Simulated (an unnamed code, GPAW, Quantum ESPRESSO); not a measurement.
## Photoemission of the MXene Zr3N2 with OH ends

What would XPS and angle-resolved spectra of the MXene Zr3N2 with OH ends look like?

Calculated with the unnamed code, Quantum ESPRESSO 7.5 and GPAW 26.7.0; DFT, PBE, plane-wave PAW, default files, scalar-relativistic, in the first sound run; inputs show where later runs differ.

### Step 1. Set-up

The cell holds 9 atoms: 2 H, 2 O, 3 Zr and 2 N. Cell: a = 3.300 Å, b = 3.300 Å, c = 24.260 Å, α = 90.0°, β = 90.0°, γ = 120.0°. It derives from Zr3N2. How the cell was made: MXene sheet; termination: OH; lattice typed at the start. Regions: L1, 1 atom (1 H); L2, 1 atom (1 O); L3, 1 atom (1 Zr); mid, 3 atoms (2 N and 1 Zr); rest, 3 atoms (1 Zr, 1 O and 1 H). Vacuum lies along c.

### Step 2. Relaxing the atoms

The cut or typed positions aren't at rest, and spectra shift with geometry, so the relaxation comes first.

File input.yaml:

```yaml
crystal:
  lattice:
    - [3.3, 0.0, 0.0]
    - [-1.65, 2.8578838325, 0.0]
    - [0.0, 0.0, 24.26]
  atoms:
    - { symbol: H, position: [0.666666667, 0.333333333, 0.690849134] }
    - { symbol: O, position: [0.666666667, 0.333333333, 0.650453421] }
    - { symbol: Zr, position: [0.333333333, 0.666666667, 0.598928277] }
    - { symbol: "N", position: [0.0, 0.0, 0.549464138] }
    - { symbol: Zr, position: [0.666666667, 0.333333333, 0.5] }
    - { symbol: "N", position: [0.333333333, 0.666666667, 0.450535862] }
    - { symbol: Zr, position: [0.0, 0.0, 0.401071723] }
    - { symbol: O, position: [0.666666667, 0.333333333, 0.349546579] }
    - { symbol: H, position: [0.666666667, 0.333333333, 0.309150866] }
kpoints:
  mp_grid: { grid: [12, 12, 1] }
scf:
  occupations: { method: fermi_dirac, width: 0.05 }
  n_extra_bands: 9
hamiltonian:
  xc: pbe
  pseudopotentials: { kind: paw }
output:
  forces: true
  write_potential: true
  volumetric_format: []
relax:
  f_tol: 0.03
  max_steps: 45
  cell: { fix: [c, alpha, beta] }
```

Command:

```
$ dft run input.yaml --threads 8 --pin off --max-ram 22528MiB --backend cpu --events-out ev --progress --plain --runs-dir out
```

Numbers of over 12 decimals in the logs are rounded to 6 here.

Log:

```text
scf.n_extra_bands = 9 over 30 filled bands (N_el = 60.0): the run solves 39 bands
Engine: dft, aarch64-unknown-linux-gnu
Pseudopotentials: kind: paw
Pseudopotential: H, paw, valence charge 1, recommended cutoff 420 eV (normal), H.paw
Pseudopotential: O, paw, valence charge 6, recommended cutoff 420 eV (normal), O.paw
Pseudopotential: Zr, paw, valence charge 12, recommended cutoff 420 eV (normal), Zr.paw
Pseudopotential: N, paw, valence charge 5, recommended cutoff 420 eV (normal), N.paw
Functional definition: PBE
  parameter kappa = 0.804
  parameter beta = 0.066725
  exchange = pbe_x(kappa = kappa, mu = beta*pi^2/3)
  correlation = pbe_c(beta = beta)
Crystal: 9 atoms, lattice volume = 228.796 Å³
Basis set: ecut = 420 eV, 4533 PW (Γ), exchange–correlation on 48×48×360 points (8 copies of the dense FFT grid, shifted against one another)
Bands: 39, of which v1, the nominal top of the filled ones, is band 30 counted from 1 (29 counted from 0)
Symmetry: 12 space group operations
Space group: P-3m1 (ITA 164), of the structure as read, at distance tolerance 6.1e-5 Å
k-points: 19 of 144
Non-local potential: H, projectors of the file, l = 0: 2, l = 1: 1
Non-local potential: O, projectors of the file, l = 0: 2, l = 1: 2, l = 2: 1
Non-local potential: Zr, projectors of the file, l = 0: 3, l = 1: 2, l = 2: 2, l = 3: 2
Non-local potential: N, projectors of the file, l = 0: 2, l = 1: 2, l = 2: 1
PAW form: soft (Blöchl's): semilocal exchange-correlation on the pseudo side does not see the compensation charge
PAW one-centre angular grid: H, 110 points (default); XC on 64 Gauss nodes
PAW one-centre angular grid: O, 110 points (default); XC on 64 Gauss nodes
PAW one-centre angular grid: Zr, 590 points (default); XC on 64 Gauss nodes
PAW one-centre angular grid: N, 110 points (default); XC on 64 Gauss nodes
Initial density: superposition of atomic densities (neutral atoms: chi_scale 0, normalization atom), corrected by the library's trained network
Initial wavefunctions: pseudopotential atomic-orbital guess
Functional: x = pbe(κ = 0.804, μ = 0.219515), c = pbe(β = 0.066725)
SCF iter   1: F=—  HF=-14495.334830 eV  |F-HF|=—  |Δ(HF+E_count)|=         —  Δρ=5.39e-3  dr2=9.31e-1  ethr=1.77e-3  ⟨swp⟩=7.5  Hψ=3459  notcnv=0  defer=3
preconditioner: auto → LDOS  [insulator: Δε(μ)=0.126 eV  Ē_g=10.737 eV  σ=0.050 eV  W_gap=0.50  n_scr=16 (ndim 8)  ℏωp=14.7 eV  f_vac=0.563  D(μ)=1.49/eV (n_scr^D=8)  ε∞_Penn≈2.9  β→1.0]
SCF iter   2: F=—  HF=-14495.300267 eV  |F-HF|=—  |Δ(HF+E_count)|=   3.46e-2  Δρ=4.25e-3  dr2=3.94e-1  ethr=1.55e-3  ⟨swp⟩=2.6  Hψ=1071  notcnv=0  defer=27
SCF iter   3: F=—  HF=-14495.271402 eV  |F-HF|=—  |Δ(HF+E_count)|=   2.89e-2  Δρ=7.00e-4  dr2=1.07e-2  ethr=6.56e-4  ⟨swp⟩=2.6  Hψ=1051  notcnv=0  defer=27
SCF iter   4: F=—  HF=-14495.271947 eV  |F-HF|=—  |Δ(HF+E_count)|=   5.45e-4  Δρ=7.53e-4  dr2=2.07e-3  ethr=1.78e-5  ⟨swp⟩=2.6  Hψ=1162  notcnv=0  defer=27
SCF iter   5: F=—  HF=-14495.271822 eV  |F-HF|=—  |Δ(HF+E_count)|=   1.25e-4  Δρ=1.86e-4  dr2=1.51e-4  ethr=3.45e-6  ⟨swp⟩=2.2  Hψ=1055  notcnv=0  defer=27
SCF iter   6: F=—  HF=-14495.271963 eV  |F-HF|=—  |Δ(HF+E_count)|=   1.42e-4  Δρ=1.37e-4  dr2=6.08e-5  ethr=2.51e-7  ⟨swp⟩=2.5  Hψ=1124  notcnv=0  defer=27
SCF iter   7: F=—  HF=-14495.272200 eV  |F-HF|=—  |Δ(HF+E_count)|=   2.37e-4  Δρ=5.21e-5  dr2=7.66e-6  ethr=1.01e-7  ⟨swp⟩=2.2  Hψ=1029  notcnv=0  defer=27
SCF iter   8: F=—  HF=-14495.272206 eV  |F-HF|=—  |Δ(HF+E_count)|=   5.81e-6  Δρ=1.92e-5  dr2=3.01e-6  ethr=1.28e-8  ⟨swp⟩=2.5  Hψ=1082  notcnv=0  defer=27
SCF iter   9: F=—  HF=-14495.272206 eV  |F-HF|=—  |Δ(HF+E_count)|=   6.86e-7  Δρ=5.93e-6  dr2=1.80e-7  ethr=5.02e-9  ⟨swp⟩=2.4  Hψ=984  notcnv=0  defer=27
SCF iter  10: F=-14495.272206 eV  HF=-14495.272206 eV  |F-HF|=1.97e-8  |Δ(HF+E_count)|=   1.57e-7  Δρ=2.02e-6  dr2=4.31e-8  ethr=1.67e-10  ⟨swp⟩=10.9  Hψ=5220  notcnv=0
SCF 1 converged in 10 iterations: F = -14495.272206 eV  dr2 = 4.31e-8
  greatest PAW one-centre occupation: 0.996 electrons in one spin orbital (limit 2), on the Zr atom at site 6 (counted from 0), in its partial waves of l = 0
relax step   1: F+E_penalty+E_count = -14495.27220632 eV  Δ(F+E_penalty+E_count) = +0.000e0 eV  max|allowed force component| = 1.258e0 eV/Å  Δτ_max = 0.0000 Å  P = +2.874 GPa  Ω = 228.796 Å³  fix = [c, alpha, beta]  reactions: c +6.008 GPa  (10 SCF iters, dr2 threshold 1.00e-7 eV, accepted)
Crystal: 9 atoms, lattice volume = 226.477 Å³
Basis set: ecut = 420 eV, 4497 PW (Γ), exchange–correlation on 48×48×360 points (8 copies of the dense FFT grid, shifted against one another)
Initial density: handed on by an earlier stage of this run
Initial wavefunctions: those handed on with the density
SCF iter   1: F=—  HF=-14495.896003 eV  |F-HF|=—  |Δ(HF+E_count)|=         —  Δρ=2.59e-2  dr2=2.92e0  ethr=3.10e-3  ⟨swp⟩=10.9  Hψ=3496  notcnv=0  defer=1
preconditioner: auto → LDOS  [metal: Δε(μ)=0.004 eV  Ē_g=8.975 eV  σ=0.050 eV  W_gap=0.02  n_scr=16 (ndim 8)  ℏωp=14.0 eV  f_vac=0.540  D(μ)=3.08/eV (n_scr^D=12)  β→1.0]
SCF iter   2: F=—  HF=-14495.666231 eV  |F-HF|=—  |Δ(HF+E_count)|=   2.30e-1  Δρ=7.40e-3  dr2=6.25e-1  ethr=3.10e-3  ⟨swp⟩=3.2  Hψ=1391  notcnv=0  defer=27
SCF iter   3: F=—  HF=-14495.614314 eV  |F-HF|=—  |Δ(HF+E_count)|=   5.19e-2  Δρ=3.07e-3  dr2=6.02e-2  ethr=1.04e-3  ⟨swp⟩=2.5  Hψ=1135  notcnv=0  defer=27
SCF iter   4: F=—  HF=-14495.609426 eV  |F-HF|=—  |Δ(HF+E_count)|=   4.89e-3  Δρ=1.13e-3  dr2=1.47e-2  ethr=1.00e-4  ⟨swp⟩=2.3  Hψ=1160  notcnv=0  defer=25
SCF iter   5: F=—  HF=-14495.608404 eV  |F-HF|=—  |Δ(HF+E_count)|=   1.02e-3  Δρ=4.85e-4  dr2=1.90e-3  ethr=2.45e-5  ⟨swp⟩=2.2  Hψ=976  notcnv=0  defer=25
SCF iter   6: F=—  HF=-14495.608210 eV  |F-HF|=—  |Δ(HF+E_count)|=   1.94e-4  Δρ=1.13e-4  dr2=8.54e-5  ethr=3.17e-6  ⟨swp⟩=2.0  Hψ=896  notcnv=0  defer=25
SCF iter   7: F=—  HF=-14495.608467 eV  |F-HF|=—  |Δ(HF+E_count)|=   2.57e-4  Δρ=4.18e-5  dr2=2.52e-5  ethr=1.42e-7  ⟨swp⟩=2.3  Hψ=1036  notcnv=0  defer=24
SCF iter   8: F=—  HF=-14495.608470 eV  |F-HF|=—  |Δ(HF+E_count)|=   2.99e-6  Δρ=1.34e-5  dr2=1.76e-6  ethr=4.19e-8  ⟨swp⟩=2.1  Hψ=836  notcnv=0  defer=24
SCF iter   9: F=-14495.608471 eV  HF=-14495.608471 eV  |F-HF|=2.15e-7  |Δ(HF+E_count)|=   4.08e-7  Δρ=6.47e-6  dr2=3.12e-7  ethr=1.50e-9  ⟨swp⟩=11.3  Hψ=5609  notcnv=0
SCF 2 converged in 9 iterations: F = -14495.608471 eV  dr2 = 3.12e-7
[...]
SCF iter   8: F=—  HF=-14495.633204 eV  |F-HF|=—  |Δ(HF+E_count)|=   5.79e-7  Δρ=1.76e-5  dr2=1.56e-6  ethr=1.46e-8  ⟨swp⟩=2.2  Hψ=1062  notcnv=0
SCF iter   9: F=-14495.633204 eV  HF=-14495.633204 eV  |F-HF|=3.49e-7  |Δ(HF+E_count)|=   2.42e-7  Δρ=6.31e-6  dr2=2.42e-7  ethr=1.50e-9  ⟨swp⟩=11.0  Hψ=5341  notcnv=0
SCF 3 converged in 9 iterations: F = -14495.633204 eV  dr2 = 2.42e-7
relax step   3: F+E_penalty+E_count = -14495.63320438 eV  Δ(F+E_penalty+E_count) = -2.473e-2 eV  max|allowed force component| = 3.406e-2 eV/Å  Δτ_max = 0.0558 Å  P = -0.116 GPa  Ω = 223.783 Å³  energy of the carried Pulay correction = +6.655e-3 eV  fix = [c, alpha, beta]  reactions: c +0.082 GPa  (9 SCF iters, dr2 threshold 9.00e-7 eV, accepted)
[...]
relax step   4: F+E_penalty+E_count = -14495.63520986 eV  Δ(F+E_penalty+E_count) = -2.005e-3 eV  max|allowed force component| = 3.544e-2 eV/Å  Δτ_max = 0.0097 Å  P = +0.013 GPa  Ω = 222.952 Å³  energy of the carried Pulay correction = +7.773e-3 eV  fix = [c, alpha, beta]  reactions: c +0.057 GPa  (8 SCF iters, dr2 threshold 1.15e-7 eV, accepted)
[...]
relax step   5: F+E_penalty+E_count = -14495.63529768 eV  Δ(F+E_penalty+E_count) = -8.782e-5 eV  max|allowed force component| = 7.941e-2 eV/Å  Δτ_max = 0.0053 Å  P = -0.078 GPa  Ω = 222.869 Å³  energy of the carried Pulay correction = +7.884e-3 eV  fix = [c, alpha, beta]  (6 SCF iters, dr2 threshold 7.85e-8 eV, rejected (line search))
[...]
relax step   6: F+E_penalty+E_count = -14495.63559671 eV  Δ(F+E_penalty+E_count) = -3.869e-4 eV  max|allowed force component| = 1.263e-2 eV/Å  Δτ_max = 0.0026 Å  P = +0.013 GPa  Ω = 222.781 Å³  energy of the carried Pulay correction = +8.003e-3 eV  fix = [c, alpha, beta]  reactions: c +0.031 GPa  (10 SCF iters, accepted)
Initial wavefunctions: pseudopotential atomic-orbital guess (no wavefunctions were taken with the density)
iter 1 solved again at ethr=2.05e-7 eV; its pass at ethr=3.10e-3 eV (dr2=1.23e-4 eV) is discarded
SCF iter   1: F=—  HF=-14495.628376 eV  |F-HF|=—  |Δ(HF+E_count)|=         —  Δρ=1.20e-4  dr2=4.50e-6  ethr=2.05e-7  ⟨swp⟩=4.3  Hψ=5741  notcnv=0
preconditioner: auto → LDOS  [metal: Δε(μ)=0.108 eV  Ē_g=10.630 eV  σ=0.050 eV  W_gap=0.45  n_scr=16 (ndim 8)  ℏωp=14.9 eV  f_vac=0.553  D(μ)=1.98/eV (n_scr^D=8)  β→1.0]
SCF iter   2: F=—  HF=-14495.628255 eV  |F-HF|=—  |Δ(HF+E_count)|=   1.21e-4  Δρ=4.70e-5  dr2=3.57e-6  ethr=7.49e-9  ⟨swp⟩=2.2  Hψ=1154  notcnv=0
SCF iter   3: F=—  HF=-14495.628254 eV  |F-HF|=—  |Δ(HF+E_count)|=   8.27e-7  Δρ=1.82e-5  dr2=7.10e-7  ethr=5.94e-9  ⟨swp⟩=2.1  Hψ=1107  notcnv=0
SCF iter   4: F=—  HF=-14495.628254 eV  |F-HF|=—  |Δ(HF+E_count)|=   1.33e-7  Δρ=4.71e-6  dr2=5.64e-8  ethr=1.18e-9  ⟨swp⟩=2.1  Hψ=1056  notcnv=0
SCF iter   5: F=—  HF=-14495.628254 eV  |F-HF|=—  |Δ(HF+E_count)|=   5.82e-9  Δρ=1.00e-6  dr2=4.18e-9  ethr=9.40e-11  ⟨swp⟩=2.1  Hψ=1087  notcnv=0
SCF iter   6: F=—  HF=-14495.628254 eV  |F-HF|=—  |Δ(HF+E_count)|=   1.33e-9  Δρ=2.23e-7  dr2=8.60e-10  ethr=6.97e-12  ⟨swp⟩=2.2  Hψ=941  notcnv=0
SCF iter   7: F=—  HF=-14495.628254 eV  |F-HF|=—  |Δ(HF+E_count)|=  5.09e-11  Δρ=1.07e-7  dr2=9.01e-11  ethr=1.43e-12  ⟨swp⟩=2.3  Hψ=960  notcnv=0
SCF iter   8: F=-14495.628254 eV  HF=-14495.628254 eV  |F-HF|=1.82e-11  |Δ(HF+E_count)|=  2.55e-11  Δρ=4.40e-8  dr2=2.03e-11  ethr=1.00e-12  ⟨swp⟩=9.1  Hψ=3679  notcnv=0
SCF 7 converged in 8 iterations: F = -14495.628254 eV  dr2 = 2.03e-11
relax step   7: F+E_penalty+E_count = -14495.62825374 eV  Δ(F+E_penalty+E_count) = +7.343e-3 eV  max|allowed force component| = 1.172e-2 eV/Å  Δτ_max = 0.0000 Å  P = -0.035 GPa  Ω = 222.781 Å³  fix = [c, alpha, beta]  reactions: c -0.009 GPa  stress off target by 4.79e-2 GPa on what of the cell is left free  SCF on the basis re-selected at this cell (its energy is not comparable with the rows above)  (8 SCF iters)
basis re-selected at this cell: Δ(F+E_penalty+E_count) = +7.343e-3 eV, ΔP = -0.048 GPa vs the last step (what re-selecting the basis moved, of the pressure what is left beyond the Pulay correction that the steps carried, after the strain that the cell walked since its last selection, with what the two solves' SCF thresholds leave and, on support functions, any second-order correction that the steps lacked; it is no m [...]
WARN: The output density's exchange-correlation potential varies sharply where the density is thin. Do not read a vacuum level from v_tot or v_xc, or from such a field of the output density. On a cell that repeats whose density bears no net charge and no dipole along the vacuum's axis use v_es (v_loc + v_h of the components); under efield.dipole_correction with no amplitude use v_es + v_field, which holds any externa [...]
SCF converged after 8 iterations
Free energy (F): -14495.628254 eV
Harris-Foulkes:  -14495.628254 eV  (|F-HF|=1.82e-11)
Internal energy: -14495.611195 eV  (E = F + TS)
E sigma→0 (E₀):  -14495.619724 eV
Entropy (-TS):   -0.017059 eV (-1.895 meV/atom)
Fermi energy:    4.947051 eV
--- Per-component energies (eV) ---
  E_band       = -809.532079
  E_kinetic    = 1648.955099
  E_local      = -58452.220797  (includes V_loc(G=0)·N_el)
  E_nonlocal   = 425.521647
  E_hartree    = 28431.037554
  E_xc         = -775.450535
  E_vxc        = -943.577672  (∫ρ·V_xc dr)
  E_paw        = -9432.769587  (= ΣΔE_a)
  E_vpaw       = -350.289491  (= ΣTr[D̂ρ^β])
  E_aug_tail   = 0.002824  (compensation charges beyond the density's cutoff)
  E_ewald      = 23659.312601
  E_smearing   = -0.017059  (= −TS)
  E_closure    = -0.000000  (closes the sum)
  Σ components = -14495.628254   (vs F -14495.628254, Δ=0.00e0)
--- Forces (eV/Å), atoms counted from 1 ---
  atom   1  H      0.00000000     0.00000000    -0.01094922
  atom   2  O      0.00000000    -0.00000000     0.01101041
  atom   3  Zr     0.00000000     0.00000000     0.00780359
  atom   4  N     -0.00000000    -0.00000000    -0.01172231
  atom   5  Zr     0.00000000    -0.00000000     0.00000000
  atom   6  N      0.00000000     0.00000000     0.01172231
  atom   7  Zr    -0.00000000    -0.00000000    -0.00780359
  atom   8  O      0.00000000     0.00000000    -0.01101041
  atom   9  H      0.00000000    -0.00000000     0.01094922
  max |Σ_I F_I| component: 1.86e-17 eV/Å
--- Stress (GPa, compression-positive) ---
       -0.047900       0.000000      -0.000000
        0.000000      -0.047900      -0.000000
       -0.000000      -0.000000      -0.009331
  P = ⅓ Tr σ = -0.0350 GPa (-0.350 kbar)
--- Band table (eV; the first three rows and the last of 19) ---
  k-point 0: bands = [... 26 lower, 1.0736, 1.0736, 4.5111, 4.6470, 4.6470, 4.7799, 4.7913, 5.5314, ... 5 higher]
  k-point 1: bands = [... 26 lower, 0.7547, 0.9855, 4.2654, 4.6088, 4.8109, 4.8574, 4.9657, 5.5345, ... 5 higher]
  k-point 2: bands = [... 26 lower, 0.4377, 0.8124, 3.5766, 4.7974, 5.0800, 5.2676, 5.2985, 5.3925, ... 5 higher]
  k-point 18: bands = [... 26 lower, -0.0987, -0.0987, 5.2622, 5.3217, 5.3217, 5.8939, 6.4712, 6.4712, ... 5 higher]
--- Relaxed structure (6 steps of the walk, 5 accepted, 1 SCFs on fresh bases) ---
  F+E_penalty+E_count = -14495.62825374 eV   max|allowed force component| = 1.172e-2 eV/Å   (the final SCF, on the basis selected at the relaxed cell)
  cell:  # Å, volume = 222.7810 Å³
    - [3.256330, 0.0, 0]
    - [-1.628165, 2.820064, 0]
    - [0, 0, 24.26]
  atoms:
    - { symbol: H, position: [0.666667, 0.333333, 0.701610] }
    - { symbol: O, position: [0.666667, 0.333333, 0.661317] }
    - { symbol: Zr, position: [0.333333, 0.666667, 0.605351] }
    - { symbol: N, position: [1.1307827096440432e-17, 8.223874253128851e-18, 0.555541] }
    - { symbol: Zr, position: [0.666667, 0.333333, 0.500000] }
    - { symbol: N, position: [0.333333, 0.666667, 0.444459] }
    - { symbol: Zr, position: [1.1307827096442839e-17, 8.223874253136213e-18, 0.394649] }
    - { symbol: O, position: [0.666667, 0.333333, 0.338683] }
    - { symbol: H, position: [0.666667, 0.333333, 0.298390] }
```

Run time: 14 s. Hardware: 8 threads of Arm Neoverse V1, shared host; peak memory 0.95 GiB; 98 s of CPU time.

Step by step:

| step | energy less that of the first step (eV) | largest force component (eV/Å) | pressure (GPa) | volume (Å³) |
| --- | --- | --- | --- | --- |
| 1 | 0.0000 | 1.2579 | 2.87 | 228.80 |
| 2 | -0.3363 | 0.3485 | -0.16 | 226.48 |
| 3 | -0.3610 | 0.0341 | -0.12 | 223.78 |
| 4 | -0.3630 | 0.0354 | 0.01 | 222.95 |
| 5 | -0.3631 | 0.0794 | -0.08 | 222.87 |
| 6 | -0.3634 | 0.0126 | 0.01 | 222.78 |
| 7* | -0.3560 | 0.0117 | -0.04 | 222.78 |

Relaxation steps marked * repeat the geometry before them on a plane-wave basis chosen anew for their cell, so energy and pressure can jump there. Relaxation step 5 was tried and not accepted.

The run keeps the 12 symmetry operations that it works with, so distortions that break them were not tested.

| cell as run | before | after | change |
| --- | --- | --- | --- |
| a (Å) | 3.300 | 3.256 | -1.3 % |
| b (Å) | 3.300 | 3.256 | -1.3 % |

The atoms that moved most (Å, along periodic axes as changes of fractional coordinates times the final cell, across vacuum about the mean position):

| atom | dx | dy | dz | length |
| --- | --- | --- | --- | --- |
| O2 | 0.000 | 0.000 | 0.264 | 0.264 |
| O8 | 0.000 | 0.000 | -0.264 | 0.264 |
| H1 | 0.000 | 0.000 | 0.261 | 0.261 |
| H9 | 0.000 | 0.000 | -0.261 | 0.261 |
| Zr3 | 0.000 | 0.000 | 0.156 | 0.156 |
| Zr7 | 0.000 | 0.000 | -0.156 | 0.156 |
| N4 | 0.000 | 0.000 | 0.147 | 0.147 |
| N6 | 0.000 | 0.000 | -0.147 | 0.147 |

Numbers from this step:

```
free energy               : -14495.6283 eV
energy at zero smearing   : -14495.6197 eV
smearing term TS          : 0.01706 eV
Fermi energy              : 4.947 eV
symmetry operations       : 12
pressure                  : -0.03504 GPa
work function, upper face : 2.343 eV
work function, lower face : 2.343 eV
```

The relaxation ends with a largest force component of 0.012 eV/Å.

(Part 1 of 9 ends here.)

[Logs are printed without paths, hosts, clocks, repeated set-up lines and the standing remarks that a program may print on its own settings, such as how far it seeks lower states.]

[Hosts, paths, dates, database ids (printed as entryN), source tags and the programs' standing remarks are cut or masked in the printed files.]

[Maps of the electrostatic potential energy from the unnamed code leave out the sawtooth potential of an applied field or a dipole correction, so their vacuum need not be flat; work functions include it.]
